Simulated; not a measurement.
**Thickness series of a CoSi2/CaF2/CoSi2 junction**

How fast does the current through CoSi2/CaF2/CoSi2 fall with each added layer? Both electrodes are CoSi2 fluorite(111) turned by 180 degrees (type B); the barrier is CaF2 fluorite(111) (whole trilayers). In the first transport cell, after relaxation, the nearest pair of electrode and barrier is Si–F at 2.73 Å, along the normal, too long for a bond, at the lower face and Si–F at 2.73 Å, along the normal, too long for a bond, at the upper one. A gap without bonds adds to the barrier. All share a net of side 3.79 Å, which strains the lower electrode by +0.0 % and the barrier by -2.7 %, against typed lattice constants near PBE's. The first steps treat the bulk electrodes alone.

Calculated with an electronic-structure code; PBE DFT, plane waves, PAW files, in the first sound run; inputs show where later runs differ.

### 1. Set-up

Symmetry: Fm-3m, No. 225, cubic system. Conventional cell: a = 5.360 Å, b = 5.360 Å, c = 5.360 Å, α = 90.00°, β = 90.00°, γ = 90.00°. Si has 4 Co at 2.32 Å nearest. Nearest to Co lie 8 Si at 2.32 Å. Farther neighbours are not listed.

### 2. Layer spacing of the electrode

The electrode is held to the junction's net and relaxed along the normal; its spacing is used for the ideal lead layers.

input.yaml

```yaml
crystal:
  lattice:
    - [3.79, 0.0, 0.0]
    - [-1.895, 3.2822362803, 0.0]
    - [0.0, 0.0, 9.283950671]
  atoms:
    - { symbol: Si, position: [0.0, 0.0, 0.0] }
    - { symbol: Co, position: [0.6666666667, 0.3333333333, 0.0833333333] }
    - { symbol: Si, position: [0.3333333333, 0.6666666667, 0.1666666667] }
    - { symbol: Si, position: [0.6666666667, 0.3333333333, 0.3333333333] }
    - { symbol: Co, position: [0.3333333333, 0.6666666667, 0.4166666667] }
    - { symbol: Si, position: [0.0, 0.0, 0.5] }
    - { symbol: Si, position: [0.3333333333, 0.6666666667, 0.6666666667] }
    - { symbol: Co, position: [0.0, 0.0, 0.75] }
    - { symbol: Si, position: [0.6666666667, 0.3333333333, 0.8333333333] }
kpoints:
  mp_grid: { grid: [12, 12, 3] }
scf:
  occupations: { method: fermi_dirac, width: 0.1 }
  max_iter: 150
hamiltonian:
  xc: pbe
relax:
  f_tol: 0.01
  max_steps: 40
  cell: { fix: [a, b, angles] }
```

Launch:

```bash
$ dft run input.yaml --threads 8 --pin off --max-ram 24576MiB --backend cpu --events-out ev --progress --plain --runs-dir out
```

Numbers of over 12 decimals in the logs are rounded to 6 here.

What it wrote:

```text
Engine: dft, aarch64-unknown-linux-gnu
Pseudopotentials: kind: paw
Pseudopotential: Si, paw, valence charge 4, recommended cutoff 420 eV (normal), Si.paw
Pseudopotential: Co, paw, valence charge 17, recommended cutoff 420 eV (normal), Co.paw
Functional definition: PBE
  parameter kappa = 0.804
  parameter beta = 0.066725
  exchange = pbe_x(kappa = kappa, mu = beta*pi^2/3)
  correlation = pbe_c(beta = beta)
Crystal: 9 atoms, lattice volume = 115.489 Å³
Basis set: ecut = 420 eV, 2263 PW (Γ), exchange–correlation on 54×54×128 points (8 copies of the dense FFT grid, shifted against one another)
Bands: 47, of which v1, the nominal top of the filled ones, is band 38 counted from 1 (37 counted from 0)
Symmetry: 36 space group operations
Space group: R-3m (ITA 166), of the structure as read, at distance tolerance 4.9e-5 Å
k-points: 50 of 432
Non-local potential: Si, projectors of the file, l = 0: 2, l = 1: 2, l = 2: 2
Non-local potential: Co, projectors of the file, l = 0: 3, l = 1: 2, l = 2: 3, l = 3: 1
PAW form: soft (Blöchl's): semilocal exchange-correlation on the pseudo side does not see the compensation charge
PAW one-centre angular grid: Si, 110 points (default); XC on 64 Gauss nodes
PAW one-centre angular grid: Co, 590 points (default); XC on 64 Gauss nodes
Initial density: superposition of atomic densities (neutral atoms: chi_scale 0, normalization atom), corrected by the library's trained network
Initial wavefunctions: pseudopotential atomic-orbital guess
Functional: x = pbe(κ = 0.804, μ = 0.219515), c = pbe(β = 0.066725)
SCF iter   1: F=—  HF=-19197.599360 eV  |F-HF|=—  |Δ(HF+E_count)|=         —  Δρ=5.14e-3  dr2=3.20e-2  ethr=1.77e-3  ⟨swp⟩=7.2  Hψ=9819  notcnv=0  defer=5
preconditioner: auto → Kerker (q_TF=auto, 2.539 Å⁻¹)  [metal: Δε(μ)=0.034 eV  Ē_g=7.159 eV  σ=0.100 eV  W_gap=0.08  n_scr=36 (ndim 8)  ℏωp=24.7 eV  f_vac=0.003  D(μ)=2.88/eV (n_scr^D=24)]
SCF iter   2: F=—  HF=-19197.598567 eV  |F-HF|=—  |Δ(HF+E_count)|=   7.93e-4  Δρ=3.70e-3  dr2=1.84e-2  ethr=4.27e-5  ⟨swp⟩=1.8  Hψ=3257  notcnv=0  defer=7
SCF iter   3: F=—  HF=-19197.599733 eV  |F-HF|=—  |Δ(HF+E_count)|=   1.17e-3  Δρ=5.10e-3  dr2=1.98e-2  ethr=2.45e-5  ⟨swp⟩=2.0  Hψ=3289  notcnv=0  defer=9
SCF iter   4: F=—  HF=-19197.598310 eV  |F-HF|=—  |Δ(HF+E_count)|=   1.42e-3  Δρ=2.27e-3  dr2=4.23e-3  ethr=2.45e-5  ⟨swp⟩=1.0  Hψ=2295  notcnv=0  defer=9
SCF iter   5: F=—  HF=-19197.598059 eV  |F-HF|=—  |Δ(HF+E_count)|=   2.51e-4  Δρ=1.00e-3  dr2=8.12e-4  ethr=5.63e-6  ⟨swp⟩=1.0  Hψ=2295  notcnv=0  defer=9
SCF iter   6: F=—  HF=-19197.598008 eV  |F-HF|=—  |Δ(HF+E_count)|=   5.14e-5  Δρ=1.72e-4  dr2=2.54e-5  ethr=1.08e-6  ⟨swp⟩=1.9  Hψ=2653  notcnv=0  defer=9
SCF iter   7: F=—  HF=-19197.597964 eV  |F-HF|=—  |Δ(HF+E_count)|=   4.37e-5  Δρ=5.28e-5  dr2=2.54e-6  ethr=3.39e-8  ⟨swp⟩=2.2  Hψ=3289  notcnv=0  defer=9
SCF iter   8: F=-19197.597964 eV  HF=-19197.597964 eV  |F-HF|=6.46e-8  |Δ(HF+E_count)|=   5.60e-8  Δρ=9.54e-6  dr2=7.22e-8  ethr=1.33e-10  ⟨swp⟩=3.5  Hψ=9910  notcnv=0
SCF 1 converged in 8 iterations: F = -19197.597964 eV  dr2 = 7.22e-8
  greatest PAW one-centre occupation: 1.000 electrons in one spin orbital (limit 2), on the Co atom at site 7 (counted from 0), in its partial waves of l = 0
relax step   1: F+E_penalty+E_count = -19197.59796371 eV  Δ(F+E_penalty+E_count) = +0.000e0 eV  max|allowed force component| = 1.347e-2 eV/Å  Δτ_max = 0.0000 Å  P = +0.036 GPa  Ω = 115.489 Å³  fix = [a, b, alpha, beta, gamma]  reactions: a +0.157, b +0.157 GPa  (8 SCF iters, dr2 threshold 1.00e-7 eV, accepted)
Crystal: 9 atoms, lattice volume = 115.427 Å³
Initial density: handed on by an earlier stage of this run
Initial wavefunctions: those handed on with the density
iter 1 solved again at ethr=5.57e-9 eV; its pass at ethr=3.10e-3 eV (dr2=4.18e-6 eV) is discarded
SCF iter   1: F=—  HF=-19197.598145 eV  |F-HF|=—  |Δ(HF+E_count)|=         —  Δρ=9.10e-5  dr2=4.55e-6  ethr=5.57e-9  ⟨swp⟩=3.3  Hψ=11513  notcnv=0
preconditioner: auto → Kerker (q_TF=auto, 2.539 Å⁻¹)  [metal: Δε(μ)=0.028 eV  Ē_g=7.172 eV  σ=0.100 eV  W_gap=0.07  n_scr=36 (ndim 8)  ℏωp=24.7 eV  f_vac=0.000  D(μ)=2.85/eV (n_scr^D=24)]
SCF iter   2: F=—  HF=-19197.598101 eV  |F-HF|=—  |Δ(HF+E_count)|=   4.45e-5  Δρ=4.98e-5  dr2=1.94e-6  ethr=5.57e-9  ⟨swp⟩=1.0  Hψ=2352  notcnv=0
SCF iter   3: F=—  HF=-19197.598100 eV  |F-HF|=—  |Δ(HF+E_count)|=   1.55e-7  Δρ=1.18e-5  dr2=2.03e-7  ethr=2.58e-9  ⟨swp⟩=1.2  Hψ=2604  notcnv=0
iter 4 did not close the SCF: its close was put off for the readings that it lacked (scf_convergence_deferred on its scf_iter line)
SCF iter   4: F=-19197.598100 eV  HF=-19197.598100 eV  |F-HF|=1.78e-8  |Δ(HF+E_count)|=   5.86e-9  Δρ=5.19e-6  dr2=3.85e-8  ethr=2.71e-10  ⟨swp⟩=2.3  Hψ=3483  notcnv=0
iter 5 did not close the SCF: its close was put off for the readings that it lacked (scf_convergence_deferred on its scf_iter line)
SCF iter   5: F=-19197.598100 eV  HF=-19197.598100 eV  |F-HF|=2.29e-9  |Δ(HF+E_count)|=   7.07e-9  Δρ=3.14e-6  dr2=9.51e-9  ethr=5.14e-11  ⟨swp⟩=2.0  Hψ=3290  notcnv=0
SCF iter   6: F=-19197.598100 eV  HF=-19197.598100 eV  |F-HF|=1.16e-10  |Δ(HF+E_count)|=   1.98e-9  Δρ=8.96e-7  dr2=6.44e-10  ethr=1.27e-11  ⟨swp⟩=2.0  Hψ=6844  notcnv=0
SCF 2 converged in 6 iterations: F = -19197.598100 eV  dr2 = 6.44e-10
relax step   2: F+E_penalty+E_count = -19197.59810050 eV  Δ(F+E_penalty+E_count) = -1.368e-4 eV  max|allowed force component| = 9.292e-3 eV/Å  Δτ_max = 0.0008 Å  P = +0.133 GPa  Ω = 115.427 Å³  energy of the carried Pulay correction = +2.742e-5 eV  fix = [a, b, alpha, beta, gamma]  reactions: a +0.232, b +0.232 GPa  (6 SCF iters, dr2 threshold 1.07e-7 eV, accepted)
Crystal: 9 atoms, lattice volume = 115.377 Å³
iter 1 solved again at ethr=8.70e-9 eV; its pass at ethr=3.10e-3 eV (dr2=6.53e-6 eV) is discarded
SCF iter   1: F=—  HF=-19197.598209 eV  |F-HF|=—  |Δ(HF+E_count)|=         —  Δρ=9.63e-5  dr2=6.53e-6  ethr=8.70e-9  ⟨swp⟩=2.6  Hψ=10463  notcnv=0
preconditioner: auto → Kerker (q_TF=auto, 2.539 Å⁻¹)  [metal: Δε(μ)=0.030 eV  Ē_g=7.175 eV  σ=0.100 eV  W_gap=0.07  n_scr=36 (ndim 8)  ℏωp=24.7 eV  f_vac=0.000  D(μ)=2.85/eV (n_scr^D=24)]
SCF iter   2: F=—  HF=-19197.598164 eV  |F-HF|=—  |Δ(HF+E_count)|=   4.49e-5  Δρ=5.52e-5  dr2=2.76e-6  ethr=8.70e-9  ⟨swp⟩=1.0  Hψ=2350  notcnv=0
SCF iter   3: F=—  HF=-19197.598164 eV  |F-HF|=—  |Δ(HF+E_count)|=   3.83e-7  Δρ=1.20e-5  dr2=1.52e-7  ethr=3.68e-9  ⟨swp⟩=2.3  Hψ=3367  notcnv=0
SCF iter   4: F=—  HF=-19197.598164 eV  |F-HF|=—  |Δ(HF+E_count)|=   1.20e-8  Δρ=4.22e-6  dr2=2.97e-8  ethr=2.02e-10  ⟨swp⟩=2.1  Hψ=3562  notcnv=0
iter 5 did not close the SCF: its close was put off for the readings that it lacked (scf_convergence_deferred on its scf_iter line)
SCF iter   5: F=-19197.598164 eV  HF=-19197.598164 eV  |F-HF|=5.46e-10  |Δ(HF+E_count)|=   7.18e-9  Δρ=2.64e-6  dr2=7.15e-9  ethr=3.97e-11  ⟨swp⟩=2.0  Hψ=3262  notcnv=0
SCF iter   6: F=-19197.598164 eV  HF=-19197.598164 eV  |F-HF|=4.73e-11  |Δ(HF+E_count)|=   1.93e-9  Δρ=7.43e-7  dr2=6.09e-10  ethr=9.53e-12  ⟨swp⟩=2.5  Hψ=7718  notcnv=0
SCF 3 converged in 6 iterations: F = -19197.598164 eV  dr2 = 6.09e-10
relax step   3: F+E_penalty+E_count = -19197.59816391 eV  Δ(F+E_penalty+E_count) = -6.342e-5 eV  max|allowed force component| = 1.409e-3 eV/Å  Δτ_max = 0.0011 Å  P = +0.211 GPa  Ω = 115.377 Å³  energy of the carried Pulay correction = +4.952e-5 eV  fix = [a, b, alpha, beta, gamma]  reactions: a +0.308, b +0.308 GPa  (6 SCF iters, dr2 threshold 1.05e-8 eV, accepted)
Initial wavefunctions: pseudopotential atomic-orbital guess (no wavefunctions were taken with the density)
iter 1 solved again at ethr=4.41e-6 eV; its pass at ethr=3.10e-3 eV (dr2=3.30e-3 eV) is discarded
SCF iter   1: F=—  HF=-19197.598175 eV  |F-HF|=—  |Δ(HF+E_count)|=         —  Δρ=4.41e-6  dr2=4.11e-9  ethr=4.41e-6  ⟨swp⟩=2.9  Hψ=14659  notcnv=0
eigensolver tolerance schedule: the retry pair's looser diagonalisation over-reported the residual by 803901.53 of it (diagonalisation noise at an unbounded share of the residual, at the tolerance the schedule requests for it); recorded, not acted on — ethr = c·dr2/N_el stays at c = 1.0e-1
preconditioner: auto → Kerker (q_TF=auto, 2.539 Å⁻¹)  [metal: Δε(μ)=0.029 eV  Ē_g=7.175 eV  σ=0.100 eV  W_gap=0.07  n_scr=36 (ndim 8)  ℏωp=24.7 eV  f_vac=0.000  D(μ)=2.85/eV (n_scr^D=24)]
SCF iter   2: F=—  HF=-19197.598124 eV  |F-HF|=—  |Δ(HF+E_count)|=   5.02e-5  Δρ=1.77e-6  dr2=1.70e-9  ethr=5.48e-12  ⟨swp⟩=4.0  Hψ=6975  notcnv=0
SCF iter   3: F=—  HF=-19197.598124 eV  |F-HF|=—  |Δ(HF+E_count)|=  7.64e-11  Δρ=8.33e-7  dr2=6.67e-10  ethr=2.27e-12  ⟨swp⟩=2.0  Hψ=4217  notcnv=0
SCF iter   4: F=—  HF=-19197.598124 eV  |F-HF|=—  |Δ(HF+E_count)|=  6.55e-11  Δρ=4.80e-7  dr2=1.67e-10  ethr=1.00e-12  ⟨swp⟩=2.1  Hψ=3198  notcnv=0
iter 5 did not close the SCF: its close was put off for the readings that it lacked (scf_convergence_deferred on its scf_iter line)
SCF iter   5: F=-19197.598124 eV  HF=-19197.598124 eV  |F-HF|=1.82e-11  |Δ(HF+E_count)|=  3.64e-12  Δρ=1.71e-7  dr2=3.81e-11  ethr=1.00e-12  ⟨swp⟩=1.0  Hψ=2350  notcnv=0
iter 6 did not close the SCF: its close was put off for the readings that it lacked (scf_convergence_deferred on its scf_iter line)
SCF iter   6: F=-19197.598124 eV  HF=-19197.598124 eV  |F-HF|=1.09e-11  |Δ(HF+E_count)|=  1.82e-11  Δρ=1.10e-7  dr2=1.04e-11  ethr=1.00e-12  ⟨swp⟩=1.0  Hψ=2350  notcnv=0
iter 7 did not close the SCF: its close was put off for the readings that it lacked (scf_convergence_deferred on its scf_iter line)
SCF iter   7: F=-19197.598124 eV  HF=-19197.598124 eV  |F-HF|=1.09e-11  |Δ(HF+E_count)|=    0.00e0  Δρ=4.08e-8  dr2=1.55e-12  ethr=1.00e-12  ⟨swp⟩=1.0  Hψ=2350  notcnv=0
iter 8 did not close the SCF: its close was put off for the readings that it lacked (scf_convergence_deferred on its scf_iter line)
SCF iter   8: F=-19197.598124 eV  HF=-19197.598124 eV  |F-HF|=3.64e-12  |Δ(HF+E_count)|=  3.64e-12  Δρ=1.51e-8  dr2=1.99e-13  ethr=1.00e-12  ⟨swp⟩=1.0  Hψ=2350  notcnv=0
SCF iter   9: F=-19197.598124 eV  HF=-19197.598124 eV  |F-HF|=0.00e0  |Δ(HF+E_count)|=  3.64e-12  Δρ=4.78e-9  dr2=1.87e-14  ethr=1.00e-12  ⟨swp⟩=1.0  Hψ=4901  notcnv=0
SCF 4 converged in 9 iterations: F = -19197.598124 eV  dr2 = 1.87e-14
relax step   4: F+E_penalty+E_count = -19197.59812448 eV  Δ(F+E_penalty+E_count) = +3.944e-5 eV  max|allowed force component| = 1.413e-3 eV/Å  Δτ_max = 0.0000 Å  P = +0.211 GPa  Ω = 115.377 Å³  fix = [a, b, alpha, beta, gamma]  reactions: a +0.308, b +0.308 GPa  stress off target by 1.65e-2 GPa on what of the cell is left free  SCF on the basis re-selected at this cell (its energy is not comparable with the rows above)  (9 SCF iters)
basis re-selected at this cell: Δ(F+E_penalty+E_count) = +3.944e-5 eV, ΔP = -0.001 GPa vs the last step (what re-selecting the basis moved, of the pressure what is left beyond the Pulay correction that the steps carried, after the strain that the cell walked since its last selection, with what the two solves' SCF thresholds leave and, on support functions, any second-order correction that the steps lacked; it is no m [...]
SCF converged after 9 iterations
Free energy (F): -19197.598124 eV
Harris-Foulkes:  -19197.598124 eV  (|F-HF|=0.00e0)
Internal energy: -19197.500720 eV  (E = F + TS)
E sigma→0 (E₀):  -19197.549422 eV
Entropy (-TS):   -0.097404 eV (-10.823 meV/atom)
Fermi energy:    12.858932 eV
--- Per-component energies (eV) ---
  E_band       = -853.648307
  E_kinetic    = 1642.316520
  E_local      = -12292.666121  (includes V_loc(G=0)·N_el)
  E_nonlocal   = 1503.684763
  E_hartree    = 5348.254374
  E_xc         = -822.203579
  E_vxc        = -915.638002  (∫ρ·V_xc dr)
  E_paw        = -7624.287514  (= ΣΔE_a)
  E_vpaw       = -1487.854680  (= ΣTr[D̂ρ^β])
  E_aug_tail   = 0.000468  (compensation charges beyond the density's cutoff)
  E_ewald      = -6952.599630
  E_smearing   = -0.097404  (= −TS)
  E_closure    = -0.000000  (closes the sum)
  Σ components = -19197.598124   (vs F -19197.598124, Δ=0.00e0)
--- Forces (eV/Å), atoms counted from 1 ---
  atom   1  Si    -0.00000000     0.00000000     0.00141315
  atom   2  Co    -0.00000000    -0.00000000    -0.00000000
  atom   3  Si     0.00000000    -0.00000000    -0.00141315
  atom   4  Si    -0.00000000     0.00000000     0.00141315
  atom   5  Co    -0.00000000    -0.00000000     0.00000000
  atom   6  Si    -0.00000000    -0.00000000    -0.00141315
  atom   7  Si    -0.00000000     0.00000000     0.00141315
  atom   8  Co    -0.00000000     0.00000000     0.00000000
  atom   9  Si     0.00000000    -0.00000000    -0.00141315
  max |Σ_I F_I| component: 6.17e-17 eV/Å
--- Stress (GPa, compression-positive) ---
        0.307715      -0.000000       0.000000
       -0.000000       0.307715       0.000000
       -0.000000       0.000000       0.016473
  P = ⅓ Tr σ = 0.2106 GPa (2.106 kbar)
--- Relaxed structure (3 steps of the walk, 3 accepted, 1 SCFs on fresh bases) ---
  F+E_penalty+E_count = -19197.59812448 eV   max|allowed force component| = 1.413e-3 eV/Å   (the final SCF, on the basis selected at the relaxed cell)
  cell:  # Å, volume = 115.3769 Å³
    - [3.790000, 0, 0.0]
    - [-1.895000, 3.282236, 0.0]
    - [0.0, 0.0, 9.274915]
  atoms:
    - { symbol: Si, position: [0, 0, 0.000203447] }
    - { symbol: Co, position: [0.666667, 0.333333, 0.083333] }
    - { symbol: Si, position: [0.333333, 0.666667, 0.166463] }
    - { symbol: Si, position: [0.666667, 0.333333, 0.333537] }
    - { symbol: Co, position: [0.333333, 0.666667, 0.416667] }
    - { symbol: Si, position: [0, 0, 0.499797] }
    - { symbol: Si, position: [0.333333, 0.666667, 0.666870] }
    - { symbol: Co, position: [0, 0, 0.750000] }
    - { symbol: Si, position: [0.666667, 0.333333, 0.833130] }
```

The job ended after 8 s (8 threads of Arm Neoverse V2, shared host; peak memory 0.72 GiB; 60 s of CPU time).

This run has no spin polarisation, although Co can carry a moment.

Little changed from the start: no atom moved by 0.005 Å and no cell edge by 0.1 %.

This step gave:

```yaml
free_energy: -19197.5981 eV
fermi_energy: 12.86 eV
pressure: 0.2106 GPa
```

(Part 1 of 6 ends here.)

[Logs are printed without paths, hosts, clocks, repeated set-up lines and the standing remarks that a program may print on its own settings, such as how far it seeks lower states.]

[Hosts, paths, dates, database ids (printed as entryN), source tags and the programs' standing remarks are cut or masked in the printed files.]
